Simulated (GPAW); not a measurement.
# Band edges of 5 elemental monolayers below the vacuum level

Where do the band edges of these layers lie against the vacuum, how would they line up in contact, and how far do functional and basis move them?

**Method.** GPAW 26.7.0 with PAW setups. Cells and atoms relaxed with plane waves and PBE; single points at that geometry with a dipole layer: plane waves (PBE, LDA) and dzp orbitals (PBE). IE and EA are the highest filled and lowest empty Kohn-Sham levels on the mesh below the vacuum level of the upper face; the step is the upper less the lower vacuum level.

Results:

| layer | a (Å) | IE | EA | IE LDA | EA LDA | IE dzp | step |
| --- | --- | --- | --- | --- | --- | --- | --- |
| blue phosphorene | 3.283 | 6.17 | 4.24 | 6.35 | 4.53 | 5.98 | 0.00 |
| arsenene | 3.608 | 5.37 | 3.75 | 5.60 | 4.06 | 5.27 | 0.00 |
| black phosphorene | 4.623 | 5.05 | 4.14 | 5.22 | 4.40 | 4.92 | 0.00 |
| antimonene | 4.112 | 4.85 | 3.55 | 5.09 | 3.85 | 4.69 | 0.00 |
| black arsenene | 4.751 | 4.68 | 3.83 | 4.93 | 4.12 | 4.62 | 0.00 |

What this shows: The ionisation energy runs from 6.17 eV (blue phosphorene) to 4.68 eV (black arsenene), and the gap on the mesh, IE − EA, from 0.85 eV (black arsenene) to 1.93 eV (blue phosphorene). LDA changes IE by +0.17 to +0.25 eV and the gap by −0.11 to −0.04 eV; the orbital basis changes IE by −0.19 to −0.06 eV. By Anderson's rule, blue phosphorene beside black arsenene has a valence offset of 6.17 − 4.68 = 1.49 eV and a conduction offset of 4.24 − 3.83 = 0.41 eV, a staggered (type II) line-up.

**Limits.** Energies are in eV, PBE unless marked. Semilocal gaps are too small, edges off the mesh are missed, and spin-orbit coupling is left out; stability of the layers wasn't tested. Anderson's rule ignores the charge that moves at a real contact.

Wall times in the study that this comes from, which may hold more runs than are used here (GPAW, P; As; Sb, 2 to 4 atoms, k-mesh 6×8 to 12×12), all on 1 thread of Arm Neoverse V2, shared host:

| run | level | cutoff | basis | runs | wall time |
| --- | --- | --- | --- | --- | --- |
| relaxation | PBE | 600 eV | – | 5 | 25 s to 11 min each |
| whole script | PBE | various | various | 10 | 5.7 to 33 s each |
| whole script | LDA | 400 eV | – | 5 | 5.3 to 25 s each |
